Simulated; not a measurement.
## MoSSe/MoSSe (bilayer of trigonal-prismatic sheets): band gap by G0W0 on PBE

Wanted: the fundamental gap of MoSSe/MoSSe (bilayer of trigonal-prismatic sheets) with a many-body correction, and what it costs.

Program: an electronic-structure code. Level of theory: PBE, then G0W0 on it, plane waves, PAW. Results are calculated unless marked as measured.

**1. Set-up**

The cell holds 6 atoms: 2 Mo, 2 S and 2 Se. Its edges and angles: a = 3.217 Å, b = 3.217 Å, c = 42.000 Å, α = 90.0°, β = 90.0°, γ = 120.0°. Regions: layer 1 (MoSSe), 3 atoms (1 Mo, 1 S and 1 Se); layer 2 (MoSSe), 3 atoms (1 Mo, 1 S and 1 Se). Vacuum lies along c.

The structure was relaxed with PBE-D3(BJ). The runs that relaxed it are not among those shown. The Coulomb interaction is cut off across the vacuum.

**2. The PBE band structure**

Levels along a band path, at the cheap level, show where the edges lie and whether the meshes to come will hold them.

This step: DFT, PBE, plane waves, PAW; PAW set soft_1.

input.yaml

```yaml
crystal:
  lattice:
    - [3.2167932101, 0.0, 0.0]
    - [-1.6083966051, 2.7858246387, 0.0]
    - [0.0, 0.0, 42.0]
  atoms:
    - { symbol: Mo, position: [0.3333333333, 0.6666666667, 0.4289612056] }
    - { symbol: S, position: [0.6666666667, 0.3333333333, 0.4653944444] }
    - { symbol: Se, position: [0.6666666667, 0.3333333333, 0.3882719404] }
    - { symbol: Mo, position: [0.6666666667, 0.3333333333, 0.5752284647] }
    - { symbol: S, position: [0.0, 0.0, 0.6117280596] }
    - { symbol: Se, position: [0.0, 0.0, 0.5345905573] }
  periodic: [true, true, false]
kpoints:
  mp_grid: { grid: [9, 9, 1] }
  band_path:
    path:
      - [0, 0, 0]
      - [0.5, 0, 0]
      - [0.3333333333333, 0.3333333333333, 0]
      - [0, 0, 0]
    npoints: 10
hamiltonian:
  xc: pbe
  pseudopotentials: { kind: paw, paw: { folder: soft_1 } }
scf:
  occupations: { method: fermi_dirac, width: 0.02 }
  n_extra_bands: 6
output:
  eigenvalues: true
  write_density: true
  write_potential: true
  elf: true
  volumetric_format: npy
```

Command:

```bash
> dft run input.yaml --threads 4 --pin off --max-ram 17510MiB --backend cpu --events-out ev --progress --plain --runs-dir out
```

Numbers of over 12 decimals in the logs are rounded to 6 here.

What it wrote:

```text
scf.n_extra_bands = 6 over 36 filled bands (N_el = 72.0): the run solves 42 bands
Engine: dft, x86_64-unknown-linux-gnu
Pseudopotentials: kind: paw
Pseudopotential: Mo, paw, valence charge 14, recommended cutoff 420 eV (normal), soft_1/Mo.paw
Pseudopotential: S, paw, valence charge 6, recommended cutoff 420 eV (normal), soft_1/S.paw
Pseudopotential: Se, paw, valence charge 16, recommended cutoff 420 eV (normal), soft_1/Se.paw
Functional definition: PBE
  parameter kappa = 0.804
  parameter beta = 0.066725
  exchange = pbe_x(kappa = kappa, mu = beta*pi^2/3)
  correlation = pbe_c(beta = beta)
Crystal: 6 atoms, lattice volume = 376.380 Å³
Basis set: ecut = 420 eV, 7473 PW (Γ)
Bands: 42, of which v1, the nominal top of the filled ones, is band 36 counted from 1 (35 counted from 0)
Symmetry: 6 space group operations
Space group: P3m1 (ITA 156), of the structure as read, at distance tolerance 7.2e-5 Å
k-points: 12 of 81 (time reversal used)
Non-local potential: Mo, projectors of the file, l = 0: 3, l = 1: 2, l = 2: 2, l = 3: 1
Non-local potential: S, projectors of the file, l = 0: 2, l = 1: 2, l = 2: 1
Non-local potential: Se, projectors of the file, l = 0: 2, l = 1: 2, l = 2: 3, l = 3: 1
PAW form: soft (Blöchl's): semilocal exchange-correlation on the pseudo side does not see the compensation charge
PAW one-centre angular grid: Mo, 590 points (default); XC on 64 Gauss nodes
PAW one-centre angular grid: S, 110 points (default); XC on 64 Gauss nodes
PAW one-centre angular grid: Se, 590 points (default); XC on 64 Gauss nodes
Initial density: superposition of atomic densities (neutral atoms: chi_scale 0, normalization atom)
Initial wavefunctions: pseudopotential atomic-orbital guess
Functional: x = pbe(κ = 0.804, μ = 0.219515), c = pbe(β = 0.066725)
SCF iter   1: F=—  HF=-22661.407346 eV  |F-HF|=—  |Δ(HF+E_count)|=         —  Δρ=4.30e-2  dr2=1.08e1  ethr=3.10e-3  ⟨swp⟩=17.1  Hψ=3373  notcnv=0
preconditioner: auto → Resta (q_TF=auto, 2.071 Å⁻¹)  ε∞=2.9  [insulator: Δε(μ)=1.200 eV  Ē_g=8.351 eV  σ=0.020 eV  W_gap=1.00  n_scr=26 (ndim 8)  ℏωp=11.5 eV  f_vac=0.688  D(μ)=0.00/eV (n_scr^D=0)  ε∞_Penn≈2.9  vacuum switching on, ρ_ref=5.1e-3 e/Å³]
SCF iter   2: F=—  HF=-22660.071618 eV  |F-HF|=—  |Δ(HF+E_count)|=    1.34e0  Δρ=2.63e-2  dr2=8.63e0  ethr=3.10e-3  ⟨swp⟩=4.8  Hψ=1426  notcnv=0  defer=18
preconditioner: auto → LDOS  [insulator: Δε(μ)=0.079 eV  Ē_g=7.278 eV  σ=0.020 eV  W_gap=0.53  n_scr=26 (ndim 8)  ℏωp=11.5 eV  f_vac=0.689  D(μ)=0.81/eV (n_scr^D=8)  ε∞_Penn≈3.5  β→1.0]
SCF iter   3: F=—  HF=-22659.269830 eV  |F-HF|=—  |Δ(HF+E_count)|=   8.02e-1  Δρ=1.16e-2  dr2=2.11e0  ethr=3.10e-3  ⟨swp⟩=4.8  Hψ=1098  notcnv=0  defer=16
SCF iter   4: F=—  HF=-22659.086731 eV  |F-HF|=—  |Δ(HF+E_count)|=   1.83e-1  Δρ=5.89e-3  dr2=1.10e0  ethr=2.93e-3  ⟨swp⟩=3.8  Hψ=942  notcnv=0  defer=19
SCF iter   5: F=—  HF=-22659.000810 eV  |F-HF|=—  |Δ(HF+E_count)|=   8.59e-2  Δρ=3.15e-3  dr2=1.94e-1  ethr=1.53e-3  ⟨swp⟩=4.3  Hψ=1096  notcnv=0  defer=17
SCF iter   6: F=—  HF=-22658.990304 eV  |F-HF|=—  |Δ(HF+E_count)|=   1.05e-2  Δρ=1.67e-3  dr2=6.87e-2  ethr=2.70e-4  ⟨swp⟩=3.8  Hψ=819  notcnv=0  defer=17
SCF iter   7: F=—  HF=-22658.985103 eV  |F-HF|=—  |Δ(HF+E_count)|=   5.20e-3  Δρ=4.59e-4  dr2=3.64e-3  ethr=9.54e-5  ⟨swp⟩=3.6  Hψ=745  notcnv=0  defer=17
SCF iter   8: F=—  HF=-22658.985137 eV  |F-HF|=—  |Δ(HF+E_count)|=   3.39e-5  Δρ=3.18e-4  dr2=4.93e-4  ethr=5.05e-6  ⟨swp⟩=3.3  Hψ=1042  notcnv=0  defer=18
SCF iter   9: F=—  HF=-22658.985125 eV  |F-HF|=—  |Δ(HF+E_count)|=   1.26e-5  Δρ=1.65e-4  dr2=9.57e-5  ethr=6.84e-7  ⟨swp⟩=3.0  Hψ=1004  notcnv=0  defer=17
SCF iter  10: F=—  HF=-22658.985139 eV  |F-HF|=—  |Δ(HF+E_count)|=   1.47e-5  Δρ=6.53e-5  dr2=6.25e-6  ethr=1.33e-7  ⟨swp⟩=3.2  Hψ=871  notcnv=0  defer=17
SCF iter  11: F=—  HF=-22658.985149 eV  |F-HF|=—  |Δ(HF+E_count)|=   9.53e-6  Δρ=2.19e-5  dr2=8.59e-7  ethr=8.68e-9  ⟨swp⟩=3.2  Hψ=1074  notcnv=0  defer=17
SCF iter  12: F=-22658.985150 eV  HF=-22658.985150 eV  |F-HF|=8.94e-9  |Δ(HF+E_count)|=   1.35e-6  Δρ=5.45e-6  dr2=9.55e-8  ethr=1.39e-10  ⟨swp⟩=16.2  Hψ=2584  notcnv=0
SCF 1 converged in 12 iterations: F = -22658.985150 eV  dr2 = 9.55e-8
  greatest PAW one-centre occupation: 1.000 electrons in one spin orbital (limit 2), on the Se atom at site 5 (counted from 0), in its partial waves of l = 2
NSCF: frozen V_eff on 31 k-points
WARN: The output density's exchange-correlation potential varies sharply where the density is thin. Do not read a vacuum level from v_tot or v_xc, or from such a field of the output density. On a cell that repeats whose density bears no net charge and no dipole along the vacuum's axis use v_es (v_loc + v_h of the components); under efield.dipole_correction with no amplitude use v_es + v_field, which holds any externa [...]
SCF converged after 12 iterations
Free energy (F): -22658.985150 eV
Harris-Foulkes:  -22658.985150 eV  (|F-HF|=8.94e-9)
Internal energy: -22658.985150 eV  (E = F + TS)
E sigma→0 (E₀):  -22658.985150 eV
Fermi energy:    -4.676276 eV
--- Per-component energies (eV) ---
  E_band       = -2194.630267
  E_kinetic    = 1279.764532
  E_local      = -357126.438764  (includes V_loc(G=0)·N_el)
  E_nonlocal   = -343.165534
  E_hartree    = 177748.526330
  E_xc         = -702.129207
  E_vxc        = -787.924703  (∫ρ·V_xc dr)
  E_paw        = -11900.368300  (= ΣΔE_a)
  E_vpaw       = -713.947876  (= ΣTr[D̂ρ^β])
  E_aug_tail   = -0.000646  (compensation charges beyond the density's cutoff)
  E_ewald      = 168384.826440
  E_smearing   = -0.000000  (= −TS)
  E_closure    = -0.000000  (closes the sum)
  Σ components = -22658.985150   (vs F -22658.985150, Δ=0.00e0)
--- Band table (eV; the first three rows and the last of 12) ---
  k-point 0: bands = [... 32 lower, -6.5015, -6.5015, -5.7377, -5.1020, -3.0579, -3.0579, -2.6850, -2.6850, ... 2 higher]
  k-point 1: bands = [... 32 lower, -6.7284, -6.5185, -5.7251, -5.3536, -3.3652, -3.1605, -3.0253, -2.7169, ... 2 higher]
  k-point 2: bands = [... 32 lower, -6.8355, -6.7559, -6.2750, -5.8954, -3.9519, -3.4415, -3.4105, -2.8654, ... 2 higher]
  k-point 11: bands = [... 32 lower, -7.8901, -7.5416, -5.8966, -5.3525, -4.2356, -3.6769, -3.1490, -2.5798, ... 2 higher]
```

It took 15 s on 4 threads of Intel Xeon Platinum 8375C at 2.90GHz (Ice Lake), shared host; peak memory 0.88 GiB.

This step gave:

- filled bands: 36
- gap: 0.8664 eV
- valence top at: Γ
- conduction bottom at: K
- least direct gap: 1.117 eV
- cell height: 42 Å
- thickness between outer atoms: 9.385 Å
- ionisation potential (top face): 5.757 eV
- electron affinity (top face): 4.891 eV

The gap is indirect, with the least direct gap 0.25 eV higher.

Electronic bands along the path, in eV, zero at the top of the highest nominally filled band:

```csv
point,band 33,band 34,band 35,band 36,band 37,band 38,band 39,band 40
Γ,-1.40,-1.40,-0.64,0.00,2.04,2.04,2.42,2.42
halfway,-1.76,-1.64,-1.34,-0.93,1.12,1.56,1.70,2.14
M,-1.51,-1.45,-0.94,-0.88,1.38,1.79,1.94,2.30
halfway,-2.53,-2.19,-1.03,-0.48,1.25,1.80,2.08,2.44
K,-2.79,-2.44,-0.79,-0.25,0.87,1.43,1.95,2.52
halfway,-1.94,-1.45,-1.38,-0.85,0.90,1.41,1.59,1.99
Γ,-1.40,-1.40,-0.64,0.00,2.04,2.04,2.42,2.42
```

Valence density in the ca plane at fractional y = 0.333, with atoms of S and Se and Mo within 0.2 Å of it. It is the smooth field of the valence electrons, not physical close to the nuclei.

Ten steps, logarithmic in the rise over the least value, from '0' (0 e/Å³) to '9' (33 e/Å³), each cell a mean:
```
00000000000001233211112222210000111234321110
00000000000012477421112322310000011356531100
00000000000012699521112212320000011466642100
00000000000002477321112322210000011356531100
00000000000001222211111222110001111233321110
00000000000000011111221111000001121111111111
00000000000000001112221100000011221111111211
00000000000000111111211111000001111111111111
```
Columns run along c (16.0 Å, from fractional 0.26 to 0.64 of the cell), rows up along a (3.2 Å). Atoms in or near the plane, at fractional coordinates: S at (0.47, 0.67), Se at (0.39, 0.67), Mo at (0.58, 0.67).

Electrostatic potential energy in the ca plane at fractional y = 0.333, with atoms of S and Se and Mo within 0.2 Å of it. With pseudopotentials it is smooth inside the atoms' cores, unlike the true potential.

Ten even steps from '0' (-50 eV) to '9' (-1 eV), each cell a mean:
```
99999999999998655688888645799999888632368999
99999999999997588568987200389999997300027999
99999999999996699668986021179999997200017999
99999999999997577578887201489999998300037999
99999999999998766788888756899999888743478999
99999999999999988887668889999998778888888889
99999999999999999986557899999997668999998778
99999999999999988887678889999998778887888889
```
Columns run along c (16.0 Å, from fractional 0.26 to 0.64 of the cell; values clipped at the 3rd and 97th percentile), rows up along a (3.2 Å). Atoms in or near the plane, at fractional coordinates: S at (0.47, 0.67), Se at (0.39, 0.67), Mo at (0.58, 0.67).

**3. G0W0 on the 6×6×1 mesh**

G0W0 replaces the xc potential by the self-energy, built once from these orbitals. Only a window of levels is corrected, while the sums run over the empty bands that the input names. This step takes PAW set soft_1 files.

This step: G0W0 on PBE, plane waves, PAW; PAW set soft_1.

input.yaml, the sections that differ from step 2:

```yaml
kpoints:
  mp_grid: { grid: [6, 6, 1] }
scf:
  occupations: { method: fixed }
  convergence: { dr2_threshold: 1.0e-10 }
gw:
  n_empty_bands: 555
  ecut_chi: 75.0
  qp_bands: [v2, c2]
  qp_kpoints: band_edges
  screening: { model: contour_deformation }
# crystal, hamiltonian: as in step 2
# output: removed
```

What it wrote:

```text
[...]
Crystal: 6 atoms, lattice volume = 376.380 Å³
Basis set: ecut = 420 eV, 7473 PW (Γ)
Bands: 44, of which v1, the nominal top of the filled ones, is band 36 counted from 1 (35 counted from 0)
Symmetry: 6 space group operations
[...]
k-points: 7 of 36 (time reversal used)
[...]
SCF iter   1: F=—  HF=-22661.403628 eV  |F-HF|=—  |Δ(HF+E_count)|=         —  Δρ=4.30e-2  dr2=1.08e1  ethr=3.10e-3  ⟨swp⟩=7.1  Hψ=1510  notcnv=0  defer=37
[...]
SCF iter  17: F=-22658.984704 eV  HF=-22658.984704 eV  |F-HF|=1.75e-10  |Δ(HF+E_count)|=  7.28e-11  Δρ=5.63e-8  dr2=7.06e-11  ethr=1.00e-12  ⟨swp⟩=2.7  Hψ=609  notcnv=0
SCF 1 converged in 17 iterations: F = -22658.984704 eV  dr2 = 7.06e-11
[...]
NSCF: frozen V_eff on 7 k-points
G₀W₀ screening: q 1/7
[... further progress lines ...]
SCF converged after 17 iterations
Free energy (F): -22658.984704 eV
[...]
Internal energy: -22658.984704 eV  (E = F + TS)
E sigma→0 (E₀):  -22658.984704 eV
Fermi energy:    -5.102030 eV
[...]
--- Band table (eV; the first three rows and the last of 7) ---
  k-point 0: bands = [... 32 lower, -6.5011, -6.5011, -5.7376, -5.1020, -3.0572, -3.0572, -2.6830, -2.6830, ... 4 higher]
  k-point 1: bands = [... 32 lower, -6.8749, -6.5913, -5.9230, -5.6164, -3.7376, -3.3166, -3.2201, -2.8671, ... 4 higher]
  k-point 2: bands = [... 32 lower, -6.9487, -6.7052, -6.3949, -6.2799, -3.8294, -3.7196, -3.2188, -3.1541, ... 4 higher]
  k-point 6: bands = [... 32 lower, -7.8895, -7.5413, -5.8945, -5.3511, -4.2351, -3.6768, -3.1480, -2.5794, ... 4 higher]
--- G₀W₀: contour deformation, 7 samples at zero and on the imaginary axis and 1 off it, 36 q-points, 555 empty bands' worth ---
  eigenvalues of the whole cell's RPA ε∞ on this k-mesh (on a slab, of 1 + 4πα/V) = 1.2520, 5.5740, 5.5740; static W/v taken at q = 0 is 0.340290
  gw.qp_kpoints: band_edges: 7 of 7 stored k-points solved, in 1 pass; an edge of the gap read off the rows below is read off those points alone
    ik  band        ε_KS         Σx   Σc(E_QP)       V_xc       Z   E_QP_lin       E_QP  E_QP is
     0    35     -5.7376   -18.3632     1.2186   -17.0889  0.7225    -5.7933    -5.7933  root
     0    36     -5.1020   -19.2814     0.7322   -18.6149  0.7269    -5.0364    -5.0363  root
     0    37     -3.0572   -13.8606    -4.0067   -18.4731  0.7221    -2.4401    -2.4515  root
     0    38     -3.0572   -13.8606    -4.0067   -18.4731  0.7221    -2.4401    -2.4515  root
     1    35     -5.9230   -18.6806     1.4294   -17.1658  0.7287    -6.0085    -6.0082  root
     1    36     -5.6164   -19.1563     1.0992   -18.0901  0.7183    -5.5833    -5.5833  root
     1    37     -3.7376   -13.4398    -3.7404   -17.7125  0.7306    -3.1968    -3.2053  root
     1    38     -3.3166   -14.0018    -4.0266   -18.6318  0.7294    -2.7027    -2.7131  root
     2    35     -6.3949   -19.2666     1.8035   -17.3532  0.7244    -6.5051    -6.5048  root
     2    36     -6.2799   -18.6555     1.4249   -17.1978  0.7119    -6.3126    -6.3126  root
     2    37     -3.8294   -14.2095    -3.9954   -18.7939  0.7211    -3.2296    -3.2404  root
     2    38     -3.7196   -15.3651    -4.0065   -20.0279  0.7154    -3.0497    -3.0633  root
     3    35     -6.0415   -18.5095     1.7996   -16.5180  0.7341    -6.2343    -6.2334  root
     3    36     -5.9853   -17.9044     1.3454   -16.4304  0.7264    -6.1145    -6.1140  root
     3    37     -3.7182   -16.6209    -4.3796   -21.7684  0.7067    -2.9298    -2.9502  root
     3    38     -3.3144   -15.4652    -4.5724   -20.7108  0.7026    -2.6191    -2.6411  root
     4    35     -6.4767   -19.0878     1.6666   -17.3446  0.7219    -6.5535    -6.5533  root
     4    36     -5.9499   -19.3836     1.4609   -17.9132  0.7162    -5.9595    -5.9595  root
     4    37     -4.2005   -13.6736    -3.5917   -17.7929  0.7323    -3.6660    -3.6730  root
     4    38     -3.6900   -14.2411    -3.8662   -18.6953  0.7266    -3.0925    -3.1020  root
     5    35     -6.2779   -19.0847     1.0399   -18.0783  0.7226    -6.2445    -6.2445  root
     5    36     -5.7420   -19.0048     1.0307   -18.0031  0.7217    -5.7130    -5.7130  root
     5    37     -3.8656   -15.1185    -3.8989   -19.6389  0.7178    -3.2321    -3.2441  root
     5    38     -3.3276   -15.6759    -4.3077   -20.6673  0.7077    -2.6279    -2.6440  root
     6    35     -5.8945   -19.1296     0.5436   -18.6990  0.7231    -5.7818    -5.7816  root
     6    36     -5.3511   -19.0929     0.5454   -18.6564  0.7227    -5.2424    -5.2421  root
     6    37     -4.2351   -16.0346    -3.7493   -20.4572  0.7177    -3.5491    -3.5618  root
     6    38     -3.6768   -16.0256    -3.7650   -20.4692  0.7170    -2.9858    -2.9983  root
```

The job ended after 7.8 min (4 threads; peak memory 6.9 GiB).

This step gave:

```
bands summed                                 : 591
plane waves in the screening matrix          : 539
q-points in the mesh                         : 36
G0W0 gap on the mesh                         : 1.363 eV
k of the valence top                         : 0, 0, 0
k of the conduction bottom                   : 0.1667, 0.1667, 0
starting gap on the mesh                     : 0.8669 eV
Z at the valence top                         : 0.7269
Z at the conduction bottom                   : 0.7323
least direct G0W0 gap on the computed points : 1.680 eV
```

The gap on the mesh goes from 0.87 eV to 1.36 eV, a correction of +0.50 eV, though a band edge has moved to another state.

[end of part 1 of 2]

[Paths, hosts, dates, memory and timing lines, banners, echoed tables and standing remarks are left out of the program output.]

[Logs are printed without paths, hosts, clocks, repeated set-up lines and the standing remarks that a program may print on its own settings, such as how far it seeks lower states.]

[Runs of the session that timed out or met a known fault of the program may be left out.]

[Cells called generated may have been cut or substituted from an entry of the Crystallography Open Database or the Materials Project.]

[Hosts, paths, dates, database ids (printed as entryN), source tags and the programs' standing remarks are cut or masked in the printed files.]
